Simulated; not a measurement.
# SnGe monolayer under biaxial strain in the plane of the sheet, part 3 of 3

Wanted: the shifts of the zone-centre modes of SnGe monolayer with strain.

DFT PBEsol, scalar-relativistic, plane waves, PAW; PAW set soft_1.

So far, highest optical mode at the zone centre (no LO-TO term) (cm⁻¹): step 4 (modes at rest) 235; step 6 (strain 2 %) 220.

## (7) A member of the series: biaxial strain of -3 % in the plane of the sheet

The cell takes a biaxial strain of -3 % in the plane of the sheet. The cell is held, and the atoms relax in it.

input.yaml

```yaml
crystal:
  lattice:
    - [4.1705570697, 0.0, 0.0]
    - [-2.0852785348, 3.6118083703, 0.0]
    - [0.0, 0.0, 25.3]
  atoms:
    - { symbol: Ge, position: [0.3333333333, 0.6666666667, 0.4108620214] }
    - { symbol: Sn, position: [0.6666666667, 0.3333333333, 0.3796518126] }
  periodic: [true, true, false]
kpoints:
  mp_grid: { grid: [9, 9, 1] }
hamiltonian:
  xc: pbesol
  pseudopotentials: { kind: paw, paw: { folder: soft_1 }, xc_functional: pbe }
scf:
  occupations: { method: gaussian, width: 0.01 }
output:
  forces: true
  stress: true
  eigenvalues: true
relax:
  adjacent_minimum: "off"
  f_tol: 0.001
  max_steps: 60
```

Run with:

```sh
dft run input.yaml --threads 4 --pin off --max-ram 16384MiB --backend cpu --events-out ev --progress --plain --runs-dir out
```

Numbers of over 12 decimals in the logs are rounded to 6 here.

What it wrote:

```text
[...]
Crystal: 2 atoms, lattice volume = 381.100 Å³
Basis set: ecut = 420 eV, 7327 PW (Γ), exchange–correlation on 60×60×360 points (8 copies of the dense FFT grid, shifted against one another)
Bands: 18, of which v1, the nominal top of the filled ones, is band 14 counted from 1 (13 counted from 0)
Symmetry: 6 space group operations
[...]
--- Relaxed structure (4 steps of the walk, 4 accepted, 0 SCFs on fresh bases) ---
  F+E_penalty+E_count = -10202.12314141 eV   max|allowed force component| = 9.242e-4 eV/Å
  cell:  # Å, volume = 381.1003 Å³
    - [4.170557, -2.8867576066489788e-11, 0.0]
    - [-2.085279, 3.611808, 0.0]
    - [0.0, 0.0, 25.3]
  atoms:
    - { symbol: Ge, position: [0.333333, 0.666667, 0.411357] }
    - { symbol: Sn, position: [0.666667, 0.333333, 0.379157] }
[key lines of the parts left out:]
SCF converged after 4 iterations
Free energy (F): -10202.123141 eV
Fermi energy:    -4.330270 eV
P = ½ c Tr σ = 1.8736 N/m
```

Wall time 11 s (4 threads of Arm Neoverse V1, shared host); peak memory 0.65 GiB; 39 s of CPU time.

Step by step:

```tsv
step	energy less that of the first step (eV)	largest force component (eV/Å)
1	0.0000	0.0943
2	-0.0011	0.0311
3	-0.0012	0.0009
4	-0.0012	0.0009
```

Forces are held to the 6 operations that the run works with; a distortion that breaks them can't arise in this run.

The atoms that moved most (Å):

```tsv
atom	dx	dy	dz	length
Ge1	0.000	0.000	0.013	0.013
Sn2	0.000	0.000	-0.013	0.013
```

Final coordinates:

```cif
data_structure
_symmetry_space_group_name_H-M 'P 1'
_symmetry_Int_Tables_number 1
_cell_length_a 4.1706
_cell_length_b 4.1706
_cell_length_c 25.3000
_cell_angle_alpha 90.000
_cell_angle_beta 90.000
_cell_angle_gamma 120.000
_cell_volume 381.10
loop_
_atom_site_label
_atom_site_type_symbol
_atom_site_fract_x
_atom_site_fract_y
_atom_site_fract_z
_atom_site_occupancy
Ge1 Ge 0.33333 0.66667 0.41136 1
Sn2 Sn 0.66667 0.33333 0.37916 1
```

Numbers from this step:

| Quantity | Value |
| --- | --- |
| gap on the k-mesh | 0.08274 eV |
| area per atom | 7.532 Å² |

The largest force component left is 0.92 meV/Å.

## (8) Zone-centre modes of the member: biaxial strain of -3 % in the plane of the sheet

The zone-centre modes follow for biaxial strain of -3 % in the plane of the sheet.

input.yaml, the sections that differ from step 7:

```yaml
crystal:
  lattice:
    - [4.1705570697, 0.0, 0.0]
    - [-2.0852785348, 3.6118083703, 0.0]
    - [0.0, 0.0, 25.3]
  atoms:
    - { symbol: Ge, position: [0.3333333333, 0.6666666667, 0.4113566182] }
    - { symbol: Sn, position: [0.6666666667, 0.3333333333, 0.3791572158] }
  periodic: [true, true, false]
output:
  eigenvalues: true
phonons:
  method: dfpt
# kpoints, hamiltonian, scf: as in step 7
# relax: removed
```

What it wrote:

```text
[...]
Crystal: 2 atoms, lattice volume = 381.100 Å³
Basis set: ecut = 420 eV, 7327 PW (Γ), exchange–correlation on 60×60×360 points (8 copies of the dense FFT grid, shifted against one another)
Bands: 18, of which v1, the nominal top of the filled ones, is band 14 counted from 1 (13 counted from 0)
Symmetry: 6 space group operations
k-points: 25 of 81 (irreducible under 2 space group operations, time reversal used)
[...]
k-point 2: bands = [... 10 lower, -14.4897, -8.4623, -6.3848, -5.2056, -2.4294, -2.0266, 0.0082, 0.3648]
  k-point 24: bands = [... 10 lower, -13.5096, -10.1900, -6.9101, -5.7181, -3.0867, -0.0500 (-0.0500°), -0.0438, 0.7073]
  ° read free of the cell's end (the report's vacuum.weakly_bound_levels)
[...]
ASR residual: 5.717e-5 → 0.000e0 eV/Å²; symmetrization residual: 2.068e-5 eV/Å²
  ASR residual per site (eV/Å²): 1.33e-5 5.72e-5
  Γ frequencies (cm⁻¹): 0.00 0.00 0.00 151.77 254.30 254.30
[...]
[key lines of the parts left out:]
SCF converged after 12 iterations
Free energy (F): -10202.123141 eV
Fermi energy:    -4.330284 eV
```

The job ended after 26 s (4 threads; peak memory 1.1 GiB; 99 s of CPU time).

Numbers from this step:

* sum-rule residual before enforcement: 5.72e-5 eV/Å²
* highest optical mode at the zone centre (no LO-TO term): 254.3 cm⁻¹
* lowest optical zone-centre mode: 151.8 cm⁻¹

Without the LO-TO term. Patterns of degenerate modes are one choice out of their space. Modes at Γ, with each element's share of the kinetic energy:

```tsv
mode	frequency (cm⁻¹)	symmetry	Ge %	Sn %
1	0.0	acoustic	38	62
2	0.0	acoustic	38	62
3	0.0	acoustic	38	62
4	151.8	A1	62	38
5	254.3	E	62	38
6	254.3	E	62	38
```

The lowest optical mode is real, 152 cm⁻¹, and the highest lies at 254.3 cm⁻¹.

For the highest optical mode at the zone centre (no LO-TO term), step 4 gave 235 cm⁻¹; this run, with strain -3 %, gives 254 cm⁻¹ (+8 %).

## (9) All members side by side

The members are set side by side, also those not shown above.

Energies are extrapolated to zero smearing, and E0 is that at rest; members with a gap under 0.05 eV are left out; the cell is clamped and the atoms are relaxed; all runs use 9×9×1 k points and Gaussian smearing of 0.01 eV. State of the crystal along the series:

```tsv
strain (%)	E - E0 (meV/atom)	gap on mesh (eV)
-3	26.5	0.08274
-2	11.56	0.2094
-1	2.835	0.2238
0	0	0.217
1	2.694	0.2102
2	10.53	0.0826
```

Optical modes are counted from below at rest and tracked from member to member by their patterns, and modes that stay within 0.3 cm⁻¹ of each other stand once; labels, where given, are those at rest; members with a gap under 0.05 eV are left out; the cell is clamped and the atoms are relaxed; all runs use 9×9×1 k points and Gaussian smearing of 0.01 eV. Optical modes along the series:

```tsv
strain (%)	optical mode 1 A1 (cm⁻¹)	optical mode 2 E (cm⁻¹)
-3	151.8	254.3
-2	148.1	248.5
-1	145	242.1
0	142.6	235.2
1	140.7	228
2	139.2	220.5
```

Value and slope at zero strain of a cubic (a lower polynomial where under five rows exist) through the rows within 2 % of rest. Slopes at rest:

```tsv
mode	frequency (cm⁻¹)	shift per percent of strain (cm⁻¹)
optical mode 1 A1	142.6	-2.17
optical mode 2 E	235.2	-7.07
```

## (10) Summary of results

| Quantity | Value |
| --- | --- |
| members | 6 |
| highest optical mode at the zone centre (no LO-TO term), at rest | 235.2 cm⁻¹ |
| optical mode 1 A1, shift per percent | -2.17 cm⁻¹ |
| optical mode 2 E, shift per percent | -7.07 cm⁻¹ |

What this shows: Within 2 % of rest optical mode 1 A1 bends away from a straight line, so a single slope holds only near rest. The fastest shift in the table of slopes is -7.1 cm⁻¹ for each percent (optical mode 2 E). At strain (%) 3, 4 and 5 the gap on the mesh is under 0.05 eV, where mesh and smearing no longer suit, so these members are left out. These are harmonic frequencies at zero temperature: anharmonic shifts, linewidths and thermal expansion are left out. Spin-orbit coupling is left out, which can matter for the heavy elements here. The starting cell was built on a prototype and not taken from a measurement. The PAW files were made for PBE; the program adapts parts of them to the functional of the run, but their partial waves stay those of PBE, an approximation that was not tested in this session. Only the zone centre was solved, so an instability at another wavevector cannot show here. In a sheet the LO-TO splitting vanishes at the zone centre, so no such term is missing here.

[Logs are printed without paths, hosts, clocks, repeated set-up lines and the standing remarks that a program may print on its own settings, such as how far it seeks lower states.]

[Hosts, paths, dates, database ids (printed as entryN), source tags and the programs' standing remarks are cut or masked in the printed files.]
